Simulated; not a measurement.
## LiRuSe2 in the alpha-NaFeO2 structure: parallel and opposed starts

Several magnetic starts are tried on LiRuSe2 in the alpha-NaFeO2 structure.

Calculated with an electronic-structure code; PBE with U = 1.9 eV on Ru d, ortho-atomic projectors; plane waves, U on orthogonalised atomic orbitals unless named otherwise, collinear spin, no spin–orbit coupling.

## Step 1: The starting structure

Symmetry: R-3m, No. 166, trigonal system. The conventional cell has a = 3.725 Å, b = 3.725 Å, c = 17.122 Å, α = 90.00°, β = 90.00°, γ = 120.00°. Nearest to Li lie 6 Se at 2.66 Å. Nearest to Ru lie 6 Se at 2.51 Å. Nearest to Se lie 3 Ru at 2.51 Å and 3 Li at 2.66 Å. alpha-NaFeO2 prototype, lattice guessed from radii. Farther neighbours and most contacts between anions are not listed.

This cell was built for the study (alpha-NaFeO2 prototype, lattice guessed from radii), not taken from an experiment; the compound need not form in this structure.

The cell was relaxed beforehand under PBE with U = 1.6 eV on Ru d, ortho-atomic projectors, D3(BJ) dispersion, from parallel moments.

## Step 2: Probe run

One run in the crystal's own cell, under PBE with U = 1.9 eV on Ru d, ortho-atomic projectors, shows which elements keep a moment. Transition or f elements with 0.3 μB or more enter the spin model; moments induced on other atoms do not.

Input file input.yaml:

```yaml
crystal:
  lattice:
    - [1.862645102, 1.075414234, 5.707464654]
    - [-1.862645102, 1.075414234, 5.707464654]
    - [0.0, -2.150781719, 5.707473462]
  atoms:
    - { symbol: Li, position: [0.0, 0.0, 0.0] }
    - { symbol: Ru, position: [0.5, 0.5, 0.5], spin: 2.0 }
    - { symbol: Se, position: [0.242061501, 0.242061501, 0.242061501] }
    - { symbol: Se, position: [0.757938499, 0.757938499, 0.757938499] }
magnetization:
  spin_polarized: true
kpoints:
  mp_grid: { grid: [8, 8, 8] }
hamiltonian:
  xc: pbe
  hubbard:
    sites: [{ species: Ru, l: d, u_eff: 1.9 }]
    projectors: ortho-atomic
scf:
  occupations: { method: fermi_dirac, width: 0.05 }
output:
  eigenvalues: true
```

The run is started by

```console
dft run input.yaml --threads 4 --pin off --max-ram 8192MiB --backend cpu --events-out ev --progress --plain --runs-dir out
```

Numbers of over 12 decimals in the logs are rounded to 6 here.

Log:

```text
basis.fft_grid_basis auto: the FFT boxes are laid along the combinations [[1, 0, -1], [0, 1, -1], [0, 0, 1]] of the cell's own vectors, 3.725, 3.725 and 6.099 Å long. The dense box has 25×25×45 points. Along the cell's own vectors, as sized, it would have 45×45×45, 3.24 times as many. Of the 12 symmetry operations that the crystal satisfies within crystal.symmetry.tolerance (time reversal apart; of a slab, those that [...]
Engine: dft, aarch64-unknown-linux-gnu
Pseudopotentials: kind: paw
Pseudopotential: Li, paw, valence charge 3, recommended cutoff 420 eV (normal), Li.paw
Pseudopotential: Ru, paw, valence charge 16, recommended cutoff 420 eV (normal), Ru.paw
Pseudopotential: Se, paw, valence charge 16, recommended cutoff 420 eV (normal), Se.paw
Functional definition: PBE
  parameter kappa = 0.804
  parameter beta = 0.066725
  exchange = pbe_x(kappa = kappa, mu = beta*pi^2/3)
  correlation = pbe_c(beta = beta)
Crystal: 4 atoms, lattice volume = 68.595 Å³
Basis set: ecut = 420 eV, 1357 PW (Γ), FFT grids on a1−a3, a2−a3, a3
Bands: 32, of which v1, the nominal top of the filled ones, is band 26 counted from 1 (25 counted from 0)
Symmetry: 12 space group operations
Space group: R-3m (ITA 166), of the structure as read, at distance tolerance 4.1e-5 Å
Magnetic group: BNS 166.97 (UNI 1327), of the structure as read, at distance tolerance 4.1e-5 Å
k-points: 65 of 512
Non-local potential: Li, projectors of the file, l = 0: 3, l = 1: 2, l = 2: 1
Non-local potential: Ru, projectors of the file, l = 0: 3, l = 1: 2, l = 2: 2, l = 3: 1
Non-local potential: Se, projectors of the file, l = 0: 2, l = 1: 2, l = 2: 3, l = 3: 1
PAW form: soft (Blöchl's): semilocal exchange-correlation on the pseudo side does not see the compensation charge
PAW one-centre angular grid: Li, 110 points (default); XC on 64 Gauss nodes
PAW one-centre angular grid: Ru, 590 points (default); XC on 64 Gauss nodes
PAW one-centre angular grid: Se, 590 points (default); XC on 64 Gauss nodes
Initial density: superposition of atomic densities (chi_scale 0.1, normalization cell, long waves kept (reshape's long-wave potential 0.00 eV rms))
Starting moments: Σ|m| = 2 μB on 1 of 4 sites
Initial wavefunctions: pseudopotential atomic-orbital guess
Functional: x = pbe(κ = 0.804, μ = 0.219515), c = pbe(β = 0.066725)
iter 1 solved again at ethr=1.06e-3 eV; its pass at ethr=3.10e-3 eV (dr2=5.39e-1 eV) is discarded
SCF iter   1: F=—  HF=-17021.264821 eV  |F-HF|=—  |Δ(HF+E_count)|=         —  Δρ=3.96e-2 (↑3.72e-2 ↓3.96e-2)  dr2=5.40e-1  dr2_m=6.15e-1  M=1.003 μB ∫|m|=1.186 μB  β_m=0.30  ethr=1.06e-3  ⟨swp⟩=1.0  Hψ=20612  notcnv=0
[...]
SCF iter  25: F=-17021.821998 eV  HF=-17021.821998 eV  |F-HF|=8.40e-10  |Δ(HF+E_count)|=  2.36e-10  Δρ=5.25e-7 (↑5.25e-7 ↓3.76e-7)  dr2=9.80e-10  dr2_m=1.17e-11  M=0.000 μB ∫|m|=0.000 μB  ethr=3.26e-12  ⟨swp⟩=1.1  Hψ=12134  notcnv=0
SCF 1 converged in 25 iterations: F = -17021.821998 eV  dr2 = 9.80e-10
[...]
Starting moments: Σ|m| = 2 μB on 1 of 4 sites; this step starts from the density that it was given
[...]
spin=Collinear: Kerker preconditioning applied to the charge; magnetization (m = ρ↑ − ρ↓) channel mixes plain (no charge-response kernel on spin).
[...]
an SCF along what the orbitals of the run's state read of its open shells (or to have them read: on a GPU, or by another smearing), with the run's symmetry operations kept, reached no lower state that the run goes on to. This is no proof of a minimum
WARN: the starting moments were not kept: the SCF closed with an absolute magnetisation of 2.2e-4 μB, where they sum to 2 μB in size (1 site). That is at most 0.1 of that sum. Measured as dr2_m measures the in/out step, that magnetisation stands 1.4e-8 eV from none, at or under the dr2_threshold of 1.0e-7 eV: it is no larger than a step whose dr2_m would equal this threshold. The system may hold no moment; this SCF s [...]
SCF converged after 25 iterations
Magnetization: 0.0002 μB (25.5001 up, 25.4999 down)
Absolute magnetization: 0.0002 μB (∫|ρ↑−ρ↓|, with the PAW one-centre terms)
Spin contamination: 0.0000 ħ² per cell (⟨S²⟩ above its minimum at these occupations)
Per-site moments (μB) at R_I (Å): [(2.1519904411323153e-6, 1.096680), (0.000145115, 1.034747), (1.642467598763871e-5, 1.034747), (1.6424675987827567e-5, 1.034747)]
Free energy (F): -17021.821998 eV
Harris-Foulkes:  -17021.821998 eV  (|F-HF|=8.40e-10)
Internal energy: -17021.795095 eV  (E = F + TS)
E sigma→0 (E₀):  -17021.808547 eV
Entropy (-TS):   -0.026902 eV (-6.726 meV/atom)
Fermi energy:    11.149529 eV
--- Per-component energies (eV) ---
  E_band       = -963.162104
  E_kinetic    = 778.636578
  E_local      = -6972.856541  (includes V_loc(G=0)·N_el)
  E_nonlocal   = -877.400178
  E_hartree    = 3181.702812
  E_xc         = -410.932118
  E_vxc        = -451.186738  (∫ρ·V_xc dr)
  E_hubbard    = 1.498465  (on-site DFT+U / exact-exchange correction)
  E_vhub       = -3.989147  (the Hubbard potential's part of the band-sum identity)
  E_paw        = -7306.665783  (= ΣΔE_a)
  E_vpaw       = 200.228641  (= ΣTr[D̂ρ^β])
  E_aug_tail   = -0.001357  (compensation charges beyond the density's cutoff)
  E_ewald      = -5415.776974
  E_smearing   = -0.026902  (= −TS)
  E_closure    = 0.000000  (closes the sum)
  Σ components = -17021.821998   (vs F -17021.821998, Δ=0.00e0)
--- Band table (eV; the first three rows and the last of 130) ---
  k-point 0 ↑: bands = [... 22 lower, 10.7913, 10.8085, 10.8085, 11.1677, 14.2682, 14.2682, 15.4980, 16.2009, ... 2 higher]
  k-point 1 ↑: bands = [... 22 lower, 10.3024, 10.9937, 11.0935, 11.3245, 13.2534, 13.9179, 16.3483, 16.9580, ... 2 higher]
  k-point 2 ↑: bands = [... 22 lower, 9.7842, 10.4451, 11.1766, 11.3081, 13.2344, 13.5131, 16.4459, 18.1312, ... 2 higher]
  k-point 64 ↓: bands = [... 22 lower, 9.6007, 10.6135, 10.6135, 11.1446, 14.2619, 14.2619, 16.4452, 17.0527, ... 2 higher]
Occupation matrices written to <dir>
```

The job ended after 35 s (4 threads of Arm Neoverse V1, shared host; peak memory 1.1 GiB).

No atom keeps a moment above 0.05 μB.

The run ends non-magnetic; no element reaches 0.3 μB.

## Step 3: Parallel start

The parallel start is run again with a narrower occupation width, which is kinder to small moments.

input.yaml, as its differences from that of step 2:

```diff
@@ -20,3 +20,3 @@
 scf:
-  occupations: { method: fermi_dirac, width: 0.05 }
+  occupations: { method: fermi_dirac, width: 0.04 }
 output:
```

Log:

```text
[...]
Crystal: 4 atoms, lattice volume = 68.595 Å³
Basis set: ecut = 420 eV, 1357 PW (Γ), FFT grids on a1−a3, a2−a3, a3
Bands: 32, of which v1, the nominal top of the filled ones, is band 26 counted from 1 (25 counted from 0)
[... 1 set-up line left out ...]
[...]
k-points: 65 of 512
[...]
Starting moments: Σ|m| = 2 μB on 1 of 4 sites
[...]
SCF iter  28: F=-17021.817113 eV  HF=-17021.817113 eV  |F-HF|=3.64e-12  |Δ(HF+E_count)|=   5.01e-9  Δρ=2.73e-7 (↑2.73e-7 ↓2.55e-7)  dr2=2.80e-11  dr2_m=3.74e-11  M=-0.005 μB ∫|m|=0.005 μB  ethr=2.07e-12  ⟨swp⟩=2.0  Hψ=20106  notcnv=0
SCF 1 converged in 28 iterations: F = -17021.817113 eV  dr2 = 2.80e-11
[...]
SCF converged after 28 iterations
Magnetization: -0.0047 μB (25.4977 up, 25.5023 down)
Absolute magnetization: 0.0048 μB (∫|ρ↑−ρ↓|, with the PAW one-centre terms)
[...]
Per-site moments (μB) at R_I (Å): [(-4.851812211608703e-5, 1.096680), (-0.00300284, 1.034747), (-0.000372253, 1.034747), (-0.000372253, 1.034747)]
Free energy (F): -17021.817113 eV
[...]
Internal energy: -17021.799551 eV  (E = F + TS)
E sigma→0 (E₀):  -17021.808332 eV
Entropy (-TS):   -0.017562 eV (-4.391 meV/atom)
Fermi energy:    11.141877 eV
[...]
--- Band table (eV; the first three rows and the last of 130) ---
  k-point 0 ↑: bands = [... 22 lower, 10.7935, 10.8087, 10.8087, 11.1676, 14.2691, 14.2691, 15.4980, 16.2010, ... 2 higher]
  k-point 1 ↑: bands = [... 22 lower, 10.3039, 10.9948, 11.0943, 11.3251, 13.2543, 13.9188, 16.3485, 16.9581, ... 2 higher]
  k-point 2 ↑: bands = [... 22 lower, 9.7851, 10.4463, 11.1780, 11.3098, 13.2354, 13.5138, 16.4462, 18.1313, ... 2 higher]
  k-point 64 ↓: bands = [... 22 lower, 9.5987, 10.6132, 10.6132, 11.1429, 14.2615, 14.2615, 16.4451, 17.0525, ... 2 higher]
Occupation matrices written to <dir>
```

Wall time 45 s (4 threads); peak memory 1.1 GiB.

No atom keeps a moment above 0.05 μB.

The run ends non-magnetic.

## Step 4: Compensated q=(0,1/2,1/2) +− start

Some crystals lose a parallel moment but keep an opposed one, so this pattern is tried.

input.yaml, the sections that differ from step 3:

```yaml
crystal:
  lattice:
    - [1.862645102, 1.075414234, 5.707464654]
    - [-3.725290204, 2.150828468, 11.414929308]
    - [-1.862645102, -1.075367485, 11.414938116]
  atoms:
    - { symbol: Li, position: [0.0, 0.0, 0.0] }
    - { symbol: Li, position: [0.0, 0.5, 0.0] }
    - { symbol: Ru, position: [0.5, 0.0, 0.5], spin: 2.0 }
    - { symbol: Ru, position: [0.5, 0.5, 0.5], spin: -2.0 }
    - { symbol: Se, position: [0.242061501, 0.0, 0.242061501] }
    - { symbol: Se, position: [0.242061501, 0.5, 0.242061501] }
    - { symbol: Se, position: [0.757938499, 0.0, 0.757938499] }
    - { symbol: Se, position: [0.757938499, 0.5, 0.757938499] }
output:
  eigenvalues: true
  write_density: true
  write_potential: true
  elf: true
  volumetric_format: npy
# magnetization, kpoints, hamiltonian, scf: as in step 3
```

Log:

```text
basis.fft_grid_basis auto: the FFT boxes are laid along the combinations [[1, 0, 0], [-2, 1, 0], [0, -1, 1]] of the cell's own vectors, 6.099, 7.451 and 3.725 Å long. The dense box has 45×50×25 points. Along the cell's own vectors, as sized, it would have 45×90×80, 5.76 times as many. basis.fft_grid_basis: typed keeps the cell's own vectors: state it where this run's energies or levels are differenced outside the eng [...]
[... 2 set-up lines left out ...]
[...]
Starting moments: Σ|m| = 4 μB on 2 of 8 sites; this step starts from the density that it was given
[...]
the translation (0, 0.5, 0) carries every atom to within crystal.symmetry.tolerance of an atom of its element with the starting moment reversed, but both spin channels are solved: the run starts from a saved state that isn't shown to keep it, or this solve from the single point that its walk made first
[...]
spin=Collinear: Kerker preconditioning applied to the charge; magnetization (m = ρ↑ − ρ↓) channel mixes plain (no charge-response kernel on spin).
[...]
```

Elapsed: 8.7 min, on 4 threads; peak memory 7.1 GiB.

The run was stopped unfinished when the time set aside for it ran out, so what it printed is not taken as a result.

## Step 5: Compensated q=(0,0,1/2) +− start

Some crystals lose a parallel moment but keep an opposed one, so this pattern is tried.

input.yaml, the sections that differ from step 4:

```yaml
crystal:
  lattice:
    - [1.862645102, 1.075414234, 5.707464654]
    - [-1.862645102, 1.075414234, 5.707464654]
    - [0.0, -4.301563438, 11.414946924]
  atoms:
    - { symbol: Li, position: [0.0, 0.0, 0.0] }
    - { symbol: Li, position: [0.0, 0.0, 0.5] }
    - { symbol: Ru, position: [0.5, 0.5, 0.25], spin: 2.0 }
    - { symbol: Ru, position: [0.5, 0.5, 0.75], spin: -2.0 }
    - { symbol: Se, position: [0.242061501, 0.242061501, 0.1210307505] }
    - { symbol: Se, position: [0.242061501, 0.242061501, 0.6210307505] }
    - { symbol: Se, position: [0.757938499, 0.757938499, 0.3789692495] }
    - { symbol: Se, position: [0.757938499, 0.757938499, 0.8789692495] }
kpoints:
  mp_grid: { grid: [8, 8, 4] }
output:
  eigenvalues: true
# magnetization, hamiltonian, scf: as in step 4
```

Log:

```text
[...]
Crystal: 8 atoms, lattice volume = 137.191 Å³
Basis set: ecut = 420 eV, 2707 PW (Γ)
Bands: 64, of which v1, the nominal top of the filled ones, is band 51 counted from 1 (50 counted from 0)
Symmetry: 4 space group operations
[...]
k-points: 78 of 256
[...]
Starting moments: Σ|m| = 4 μB on 2 of 8 sites
[...]
k-point 1 ↑: bands = [... 47 lower, 10.6916, 10.9390, 11.0587, 11.1073, 11.3351, 13.2470, 13.4509, 13.5017, ... 9 higher]
  k-point 2 ↑: bands = [... 47 lower, 10.4836, 11.0984, 11.2229, 11.2634, 11.3907, 13.2026, 13.2566, 13.4839, ... 9 higher]
  k-point 77 ↓: bands = [... 47 lower, 10.0477, 10.7773, 10.9685, 11.3494, 11.5109, 13.1193, 13.1795, 14.1120, ... 9 higher]
Occupation matrices written to <dir>
[key lines of the parts left out:]
SCF converged after 25 iterations
Magnetization: 0.0000 μB (51.0000 up, 51.0000 down)
Free energy (F): -34043.634890 eV
Fermi energy:    11.151017 eV
```

Run time: 34 s. Hardware: 4 threads; peak memory 1.4 GiB; 2.3 min of CPU time.

Spin moment in the sphere by atom:

```
atom  spin moment in the sphere (μB)
 Li1                           0.000
 Li2                           0.000
 Ru3                           0.167
 Ru4                          -0.167
 Se5                           0.003
 Se6                          -0.003
 Se7                           0.003
 Se8                          -0.003
```

The run ends antiferromagnetic.

## Step 6: Outcome

```
start “parallel +”                 : non-magnetic, largest moment 0.003 μB, 0.2 meV an atom
start “compensated q=(0,0,1/2) +−” : antiferromagnetic, largest moment 0.167 μB, 0.0 meV an atom
```

LiRuSe2 in the alpha-NaFeO2 structure kept no moment of 0.3 μB in the first parallel run. Of the further starts the lowest ends antiferromagnetic, with moments up to 0.17 μB. Moments of this size hang on the mesh and the occupation width. Energies are taken at zero occupation width, and those of different cells carry their own mesh errors. The cell was built from a prototype and relaxed; a distortion that needs a larger cell, or another structure that the compound may prefer, is not captured.

[Logs and program files are shortened in this print: banners, set-up blocks, solver, clock and traceback lines can be left out without a mark of their own.]

[Logs are printed without paths, hosts, clocks, repeated set-up lines and the standing remarks that a program may print on its own settings, such as how far it seeks lower states.]

[Hosts, paths, dates, database ids (printed as entryN), source tags and the programs' standing remarks are cut or masked in the printed files.]

[Where a cell is said to come from a database of computed structures, the database is the Materials Project.]
